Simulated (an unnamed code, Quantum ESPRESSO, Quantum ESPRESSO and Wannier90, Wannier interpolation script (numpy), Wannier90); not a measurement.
# Berry curvature and Hall response of free-standing triangular Ni monolayer, spacing 2.976 A

How large a transverse current does the Berry curvature of free-standing triangular Ni monolayer, spacing 2.976 A drive, and how does it follow the filling?

Main program and level: Quantum ESPRESSO and Wannier90; PBE, plane waves, spinors with spin–orbit coupling; Wannier interpolation.

This is a report of a sequence of runs, with most program output left out.

## Step 1: The structure

The cell holds 1 atom: 1 Ni. Cell: a = 2.976 Å, b = 2.976 Å, c = 14.000 Å, α = 90.0°, β = 90.0°, γ = 120.0°. model lattice. Vacuum lies along c.

As a file:

```cif
data_structure
_symmetry_space_group_name_H-M 'P 1'
_symmetry_Int_Tables_number 1
_cell_length_a 2.9760
_cell_length_b 2.9760
_cell_length_c 14.0000
_cell_angle_alpha 90.000
_cell_angle_beta 90.000
_cell_angle_gamma 120.000
_cell_volume 107.38
loop_
_atom_site_label
_atom_site_type_symbol
_atom_site_fract_x
_atom_site_fract_y
_atom_site_fract_z
_atom_site_occupancy
Ni1 Ni 0.00000 0.00000 0.50000 1
```

 

## Step 2: SCF on spinors

Without spin–orbit coupling the anomalous Hall conductivity of a collinear magnet vanishes, so the run uses two-component states. It also sets the energy scale for the windows of the Wannier step. With the coupling on, the direction of the moments lowers the symmetry and decides which components may be finite.

Starting order: parallel moments, majority spin along (0.00, 0.00, 1.00).

scf.in

```
&control
  calculation = 'scf', prefix = 'w', outdir = './tmp', pseudo_dir = './pseudo'
/
&system
  ibrav = 0, nat = 1, ntyp = 1
  ecutwfc = 83
  occupations = 'smearing', smearing = 'fd', degauss = 0.003675
  nbnd = 29
  noncolin = .true., lspinorb = .true.
  starting_magnetization(1) = 0.083, angle1(1) = 0.0000, angle2(1) = 0.0000
/
&electrons
  conv_thr = 1e-09, mixing_beta = 0.4, mixing_mode = 'plain', electron_maxstep = 100
/
CELL_PARAMETERS angstrom
 2.97600000 0.00000000 0.00000000
 -1.48800000 2.57729200 0.00000000
 0.00000000 0.00000000 14.00000000
ATOMIC_SPECIES
 Ni 1.0 Ni.upf
ATOMIC_POSITIONS crystal
 Ni 0.00000000 0.00000000 0.50000000
K_POINTS automatic
 8 8 1 0 0 0
```

Started as:

```
OMP_NUM_THREADS=1 mpirun -n 2 pw.x -nk 2 -in scf.in > scf.out
```

The job ended after 87 s (2 MPI ranks of Arm Neoverse V1, shared host; 2.9 min of CPU time).

Numbers from this step:

| Quantity | Value |
| --- | --- |
| Fermi energy | -2.459 eV |
| magnetization | 0, 0, 1.05 μB |
| absolute magnetization | 1.09 μB |

Spin moment in the sphere by atom:

| atom | x (μB) | y (μB) | z (μB) | size |
| --- | --- | --- | --- | --- |
| Ni1 | 0.00 | 0.00 | 1.06 | 1.06 |

The run ends ferromagnetic, in the typed pattern.

## Step 3: States along a path

A path that lies mostly off the mesh serves as the test of the interpolation.

bands.in

```
&control
  calculation = 'bands', prefix = 'w', outdir = './tmp', pseudo_dir = './pseudo', verbosity = 'low'
/
&system
  ibrav = 0, nat = 1, ntyp = 1
  ecutwfc = 83
  occupations = 'smearing', smearing = 'fd', degauss = 0.003675
  nbnd = 29
  noncolin = .true., lspinorb = .true.
  starting_magnetization(1) = 0.083, angle1(1) = 0.0000, angle2(1) = 0.0000
/
&electrons
  conv_thr = 1e-09, mixing_beta = 0.4, mixing_mode = 'plain', electron_maxstep = 100, diago_full_acc = .true.
/
CELL_PARAMETERS angstrom
 2.97600000 0.00000000 0.00000000
 -1.48800000 2.57729200 0.00000000
 0.00000000 0.00000000 14.00000000
ATOMIC_SPECIES
 Ni 1.0 Ni.upf
ATOMIC_POSITIONS crystal
 Ni 0.00000000 0.00000000 0.50000000
K_POINTS crystal_b
4
 0.00000000 0.00000000 0.00000000 10
 0.49999997 0.00000004 0.00000000 10
 0.33333331 0.33333339 0.00000000 10
 0.00000000 0.00000000 0.00000000 10
```

Started as:

```
OMP_NUM_THREADS=1 mpirun -n 2 pw.x -nk 2 -in bands.in > bands.out
```

It took 2 min on 2 MPI ranks.

## Step 4: States on the Wannier mesh

This interface needs every point of a uniform mesh, without symmetry, and many empty states for the outer window.

nscf.in

```
&control
  calculation = 'nscf', prefix = 'w', outdir = './tmp', pseudo_dir = './pseudo', verbosity = 'low'
/
&system
  ibrav = 0, nat = 1, ntyp = 1
  ecutwfc = 83
  occupations = 'smearing', smearing = 'fd', degauss = 0.003675
  nbnd = 89
  noncolin = .true., lspinorb = .true.
  starting_magnetization(1) = 0.083, angle1(1) = 0.0000, angle2(1) = 0.0000
  nosym = .true., noinv = .true.
/
&electrons
  conv_thr = 1e-09, mixing_beta = 0.4, mixing_mode = 'plain', electron_maxstep = 100, diago_full_acc = .true.
/
CELL_PARAMETERS angstrom
 2.97600000 0.00000000 0.00000000
 -1.48800000 2.57729200 0.00000000
 0.00000000 0.00000000 14.00000000
ATOMIC_SPECIES
 Ni 1.0 Ni.upf
ATOMIC_POSITIONS crystal
 Ni 0.00000000 0.00000000 0.50000000
K_POINTS crystal
25
 0.0000000000 0.0000000000 0.0000000000 0.04000000
 0.0000000000 0.2000000000 0.0000000000 0.04000000
 0.0000000000 0.4000000000 0.0000000000 0.04000000
 ... (the rest of the uniform mesh)
```

Started as:

```
OMP_NUM_THREADS=1 mpirun -n 2 pw.x -nk 2 -in nscf.in > nscf.out
```

Run time: 6.5 min. Hardware: 2 MPI ranks; 13 min of CPU time.

## Step 5: Overlaps, projections and spin matrices

Overlaps between neighbouring points give spreads and the position operator; the spin matrices serve the spin current.

pw2wan.in

```
&inputpp
  outdir = './tmp', prefix = 'w', seedname = 'w'
  write_mmn = .true., write_amn = .true., write_spn = .true., spn_formatted = .true.
/
```

Started as:

```
OMP_NUM_THREADS=1 mpirun -n 2 pw2wannier90.x -in pw2wan.in > pw2wannier90.out
```

Elapsed: 65 s, on 2 MPI ranks; 2.2 min of CPU time.

## Step 6: Wannier90

The subspace is chosen for smoothness across the zone with the frozen states kept; with no localisation steps the functions are the projections of the trial orbitals on that subspace.

w.win

```
num_wann = 18
num_bands = 81
exclude_bands = 1-8
dis_win_max = 25.94
dis_froz_max = 0.54
dis_num_iter = 40
dis_conv_tol = 1e-7
dis_mix_ratio = 0.8
num_iter = 0
conv_tol = 1e-6
conv_window = 4
num_print_cycles = 50
guiding_centres = true
spinors = true
spn_formatted = true
write_u_matrices = true
begin projections
f=0.000000,0.000000,0.500000:s;p;d
end projections
begin unit_cell_cart
ang
 2.97600000 0.00000000 0.00000000
 -1.48800000 2.57729200 0.00000000
 0.00000000 0.00000000 14.00000000
end unit_cell_cart
begin atoms_frac
Ni 0.00000000 0.00000000 0.50000000
end atoms_frac
mp_grid = 5 5 1
begin kpoints
 0.0000000000 0.0000000000 0.0000000000
 0.0000000000 0.2000000000 0.0000000000
 0.0000000000 0.4000000000 0.0000000000
 ... (the rest of the uniform mesh)
end kpoints
```

Started as:

```
OMP_NUM_THREADS=1 mpirun -n 2 wannier90.x w > wannier90.out
```

Wannier90's subspace iteration was stopped at its cap, which is common practice; the check of the interpolation is the first test of the model.

This step gave:

```yaml
gauge_invariant_spread: 13.78 Å²
diagonal_spread: 1.27e-5 Å²
off_diagonal_spread: 9.066 Å²
total_spread: 22.84 Å²
```

## Step 7: Check of the interpolation

Before any sum the model is held against the path.

w.win

```
(the same file with)
geninterp = true
```

Started as:

```
OMP_NUM_THREADS=1 postw90.x w > geninterp.out
```

It took 0.5 s on 1 MPI rank.

Wannier model against the run's bands. The electronic bands at the labelled points (eV, zero at the Fermi level; # counts the bands kept):

| point | #7 | #8 | #9 | #10 | #11 | #12 | #13 | #14 |
| --- | --- | --- | --- | --- | --- | --- | --- | --- |
| Γ | -0.92 | -0.52 | -0.37 | -0.36 | 0.04 | 0.13 | 1.65 | 1.70 |
| halfway | -1.02 | -0.61 | -0.44 | -0.18 | -0.07 | 0.02 | 3.86 | 4.00 |
| M | -0.70 | -0.05 | 0.00 | 0.33 | 2.29 | 2.29 | 3.46 | 3.88 |
| halfway | -0.63 | -0.18 | -0.13 | 0.01 | 3.02 | 3.15 | 3.82 | 4.18 |
| K | -0.56 | -0.47 | -0.40 | 0.03 | 4.90 | 5.18 | 5.30 | 5.34 |
| halfway | -0.82 | -0.73 | -0.49 | -0.14 | -0.04 | 0.16 | 5.00 | 5.15 |
| Γ | -0.92 | -0.52 | -0.37 | -0.36 | 0.04 | 0.13 | 1.65 | 1.70 |

The same for DFT:

| point | #7 | #8 | #9 | #10 | #11 | #12 | #13 | #14 |
| --- | --- | --- | --- | --- | --- | --- | --- | --- |
| Γ | -0.92 | -0.52 | -0.37 | -0.36 | 0.04 | 0.13 | 1.65 | 1.70 |
| M | -0.70 | -0.05 | 0.00 | 0.33 | 2.06 | 2.07 | 3.33 | 3.73 |
| K | -0.56 | -0.47 | -0.40 | 0.02 | 4.66 | 4.76 | 4.80 | 4.94 |
| Γ | -0.92 | -0.52 | -0.37 | -0.36 | 0.04 | 0.13 | 1.65 | 1.70 |

Read from the output:

| Property | Result |
| --- | --- |
| miss along the path near the Fermi energy, r.m.s. | 0.0082 eV |
| miss along the path near the Fermi energy, largest | 0.1042 eV |

## Step 8: Hall conductivity by postw90

postw90 sums the same curvature point by point at zero temperature, here on a coarse mesh as a check of size and sign.

w.win

```
(the same file with)
berry = true
berry_task = ahc
berry_kmesh = 60 60 1
berry_curv_adpt_kmesh = 3
berry_curv_adpt_kmesh_thresh = 200
fermi_energy_min = -3.4591
fermi_energy_max = -1.4591
fermi_energy_step = 0.1
```

Started as:

```
OMP_NUM_THREADS=1 mpirun -n 2 postw90.x w > ahc.out
```

T = 0 K, mesh [60, 60, 1]. Table of anomalous Hall conductivity, xy by shift of the Fermi energy, zero at the Fermi energy typed for the model:

| shift of the Fermi energy (eV) | anomalous Hall conductivity, xy (e²/h) |
| --- | --- |
| -1.000 | -2.22 |
| -0.900 | -1.50 |
| -0.800 | -2.87 |
| -0.700 | -0.7 |
| -0.600 | -0.25 |
| -0.500 | -1.36 |
| -0.400 | -1.72 |
| -0.300 | -1.07 |
| -0.200 | 0.027 |
| -0.100 | 0.512 |
| 0.000 | 2.97 |
| 0.100 | 1.05 |
| 0.200 | 1.77 |
| 0.300 | 1.39 |
| 0.400 | 0.465 |
| 0.500 | 0.351 |
| 0.600 | 0.245 |
| 0.700 | 0.173 |
| 0.800 | 0.149 |
| 0.900 | 0.107 |
| 1.000 | 0.093 |

The scan is centred on the Fermi energy typed for the model. At zero temperature and on this coarse mesh it is a rough check: at zero shift it gives 2.966 against 2.689 from the script's dense sum.

## Step 9: Sums over the zone

The Berry curvature peaks sharply where spin–orbit coupling splits states near the Fermi energy, so the sum is repeated on finer meshes, and a temperature smooths the occupation step.

A script takes Wannier90's subspace and gauge as they are, with no iterations of its own, and reads the exact spin matrices. Pairs of states closer than 0.02 eV are damped in the spin and orbital sums (the key broadening serves the optics alone). Meshes are rounded to multiples of the Wannier mesh, and the results are averaged over the point group, which imposes its zeros and equalities. The key l_leaves_out drops the listed p shells from the orbital operator. The cell holds 14.0 Å along the normal, vacuum included. Logs give S/cm of that cell; tables and results give the sheet's conductance, and components with a current or field along the normal have no meaning. The axis is that of the majority spin, which the programs print as a positive magnetization.

berry.in

```
seed = w
model = wannier90
reduce_mesh = true
fermi_energy = -2.45905
temperature = 200
threads = 2
electrons = 10
moments = 0.000 0.000 1.062
meshes = 65 65 1  135 135 1  205 205 1
outer_window = -6.47 25.94
frozen_window = -6.47 0.54
l_leaves_out = 2  # p shells of the metals
broadening = 0.2
plane = -0.5 -0.5 -0.0  1 0 0  0 1 0
plane_points = 61
node_window = 0.2
node_mesh = 14
```

Started as:

```
python berry.py berry.in
```

The job ended after 6.1 s (2 threads; peak memory 0.16 GiB).

The model follows the run's bands within 1.5 eV of the Fermi energy to 8.2 meV r.m.s. and 104 meV at worst, inside the 50 and 400 meV that were set as limits.

On the meshes from coarse to fine the Hall conductance at 200 K reads 2.718, 2.629 and 2.689 e²/h. The last step changes it by about 2 %, so at the Fermi energy the sum has settled for this model.

On the meshes from coarse to fine the spin Hall component z:xy at 200 K reads 0.697, 0.670 and 0.683 (hbar/e) e²/h. The last step changes it by about 2 %, so at the Fermi energy the sum has settled for this model.

T = 200 K, mesh [205, 205, 1]. The anomalous Hall conductivity, xy by shift of the Fermi energy, zero at the neutral filling:

| shift of the Fermi energy (eV) | anomalous Hall conductivity, xy (e²/h) |
| --- | --- |
| -1.50 | 1.09 |
| -1.40 | 0.832 |
| -1.30 | -0.415 |
| -1.20 | -2.83 |
| -1.10 | -3.11 |
| -1.00 | -2.24 |
| -0.90 | -1.86 |
| -0.80 | -2.67 |
| -0.65 | -0.342 |
| -0.55 | -1.35 |
| -0.45 | -1.79 |
| -0.35 | -1.08 |
| -0.25 | -0.357 |
| -0.15 | 0.224 |
| -0.05 | 1.66 |
| 0.00 | 2.69 |
| 0.05 | 1.93 |
| 0.15 | 1.64 |
| 0.25 | 1.69 |
| 0.35 | 0.812 |
| 0.45 | 0.459 |
| 0.55 | 0.303 |
| 0.65 | 0.218 |
| 0.80 | 0.146 |
| 0.90 | 0.116 |
| 1.00 | 0.094 |
| 1.10 | 0.078 |
| 1.20 | 0.065 |
| 1.30 | 0.055 |
| 1.40 | 0.047 |
| 1.50 | 0.041 |

T = 200 K, mesh [205, 205, 1]. The spin Hall conductivity, z:xy by shift of the Fermi energy, zero at the neutral filling:

| shift of the Fermi energy (eV) | spin Hall conductivity, z:xy ((hbar/e) e²/h) |
| --- | --- |
| -1.50 | -0.269 |
| -1.35 | -0.371 |
| -1.20 | 0.629 |
| -1.05 | 0.622 |
| -0.95 | 0.106 |
| -0.80 | -0.916 |
| -0.65 | 0.123 |
| -0.50 | -0.473 |
| -0.35 | -0.401 |
| -0.20 | 0.086 |
| -0.05 | 0.145 |
| 0.00 | 0.683 |
| 0.05 | 0.798 |
| 0.20 | 1.02 |
| 0.35 | 0.443 |
| 0.50 | 0.22 |
| 0.65 | 0.141 |
| 0.80 | 0.101 |
| 0.95 | 0.077 |
| 1.05 | 0.066 |
| 1.20 | 0.054 |
| 1.35 | 0.045 |
| 1.50 | 0.038 |

Sign(Ω) log10(1 + |Ω|/Å²), Ω along z of the filled states over k along [1.0, 0.0, 0.0] and k along [0.0, 1.0, 0.0].

Values, 12 rows by 16 columns, each cell a mean:
```
 0.06 -0.11 -0.32 -0.07 -0.02 -0.13 -0.42  0.09  0.06 -0.24 -0.79 -0.08 -0.05 -0.28 -0.81  0.04
-0.42  0.02 -0.58 -0.28  0.07  0.02 -0.25 -0.43 -0.11 -0.49 -0.70 -0.15 -0.08 -0.10 -0.34 -0.70
-0.07 -0.29 -0.43 -0.09  0.02  0.01  0.00 -0.14 -0.38 -0.30 -0.09 -0.06 -0.07 -0.08 -0.07 -0.06
-0.04  0.08  0.06 -0.02 -0.25 -0.38 -0.45 -0.36 -0.21  0.02  0.06  0.05 -0.05 -0.15 -0.23 -0.10
-0.43 -0.19  0.04 -0.03 -0.38 -0.69 -0.96 -0.96 -0.72 -0.40 -0.05  0.06 -0.17 -0.43 -0.96 -0.65
 0.00 -0.09 -0.49 -0.07 -0.31 -0.73 -1.04 -0.21 -0.62 -0.91 -0.44 -0.12 -0.22 -0.45  0.04  0.04
 0.04  0.04 -0.45 -0.22 -0.12 -0.44 -0.91 -0.62 -0.21 -1.04 -0.73 -0.31 -0.07 -0.49 -0.09  0.00
-0.65 -0.96 -0.43 -0.17  0.06 -0.05 -0.40 -0.72 -0.96 -0.96 -0.69 -0.38 -0.03  0.04 -0.19 -0.43
-0.10 -0.23 -0.15 -0.05  0.05  0.06  0.02 -0.21 -0.36 -0.45 -0.38 -0.25 -0.02  0.06  0.08 -0.04
-0.06 -0.07 -0.08 -0.07 -0.06 -0.09 -0.30 -0.38 -0.14  0.00  0.01  0.02 -0.09 -0.43 -0.29 -0.07
-0.70 -0.34 -0.10 -0.08 -0.15 -0.70 -0.49 -0.11 -0.43 -0.25  0.02  0.07 -0.28 -0.58  0.02 -0.42
 0.04 -0.81 -0.28 -0.05 -0.08 -0.79 -0.24  0.06  0.09 -0.42 -0.13 -0.02 -0.07 -0.32 -0.11  0.06
```
Columns: k along [1.0, 0.0, 0.0] from -0.5 to 0.5; rows upwards: k along [0.0, 1.0, 0.0] from -0.5 to 0.5.

## Step 10: Spin Hall conductivity by postw90

postw90 gives one component by its own formula, as a check of size and sign.

w.win

```
(the same file with)
berry = true
berry_task = shc
shc_method = qiao
berry_kmesh = 60 60 1
shc_alpha = 1
shc_beta = 2
shc_gamma = 3
kubo_adpt_smr = false
kubo_smr_fixed_en_width = 0.1
fermi_energy_min = -3.4591
fermi_energy_max = -1.4591
fermi_energy_step = 0.1
```

Started as:

```
OMP_NUM_THREADS=1 mpirun -n 2 postw90.x w > shc.out
```

T = 0 K, mesh [60, 60, 1]. Spin Hall conductivity, z:xy against shift of the Fermi energy, zero at the Fermi energy typed for the model:

| shift of the Fermi energy (eV) | spin Hall conductivity, z:xy ((hbar/e) e²/h) |
| --- | --- |
| -1.000 | 0.389 |
| -0.900 | -0.187 |
| -0.800 | -0.724 |
| -0.700 | -0.057 |
| -0.600 | 0.131 |
| -0.500 | -0.399 |
| -0.400 | -0.511 |
| -0.300 | -0.124 |
| -0.200 | 0.109 |
| -0.100 | 0.255 |
| 0.000 | 0.652 |
| 0.100 | 0.58 |
| 0.200 | 0.731 |
| 0.300 | 0.619 |
| 0.400 | 0.252 |
| 0.500 | 0.196 |
| 0.600 | 0.144 |
| 0.700 | 0.107 |
| 0.800 | 0.094 |
| 0.900 | 0.07 |
| 1.000 | 0.061 |

The scan is centred on the Fermi energy typed for the model. At zero temperature and on this coarse mesh it is a rough check: at zero shift it gives 0.652 against 0.683 from the script's dense sum.

## Step 11: What came out

| Quantity | Value |
| --- | --- |
| state | ferromagnetic |
| anomalous Hall conductivity at 200 K, σ_xy | 2.689 e²/h |
| anomalous Nernst conductivity at 200 K | -0.62 nA/K, in doubt |
| spin Hall conductivity z:xy (spin:current,field) at 200 K | 0.683 (hbar/e) e²/h |
| Wannier functions | 18, miss along the path 8.2 meV r.m.s. near the Fermi energy |

At 200 K the intrinsic Hall conductivity of the sheet is 2.69 e²/h (in doubt, see below). The spin Hall conductivity z:xy is 0.683 (hbar/e) e²/h. Within ±1.0 eV this spin Hall component is largest in size, about 1.0, with the Fermi energy shifted by 0.20 eV, and it changes sign in that range; away from zero shift the mesh wasn't checked. In doubt: the Hall value (on a common mesh the model from a second program gives 1.95 against 2.69 for one component) and the Nernst value (not converged in the mesh). A shift of the Fermi energy by ±0.1 eV moves the largest component between 0.587 and 2.69 e²/h, so doping, disorder or another functional can change it much. The curvature is concentrated in small spots (up to 882 Å² on the map), which is why the sums need dense meshes. In the results only the spin Hall component with the spin along the moments is given; where spin–orbit splittings are small, it also hangs on the damping of close pairs (0.02 eV here). Only the intrinsic part is computed; wherever there are carriers, scattering adds side-jump and skew parts of either sign. The typed magnetic state was kept; it was not shown to be the lowest, and a real sample may order otherwise. The atoms were not relaxed.

[Logs and program files are shortened in this print: banners, set-up blocks, solver, clock and traceback lines can be left out without a mark of their own.]

[Logs are printed without paths, hosts, clocks, repeated set-up lines and the standing remarks that a program may print on its own settings, such as how far it seeks lower states.]

[Hosts, paths, dates, database ids (printed as entryN), source tags and the programs' standing remarks are cut or masked in the printed files.]

[Where a cell is said to come from a database of computed structures, the database is the Materials Project.]

[Lattice constants of own cells that a recipe calls measured were typed without a cited source.]

[This study's Quantum ESPRESSO runs used version 7.5.]
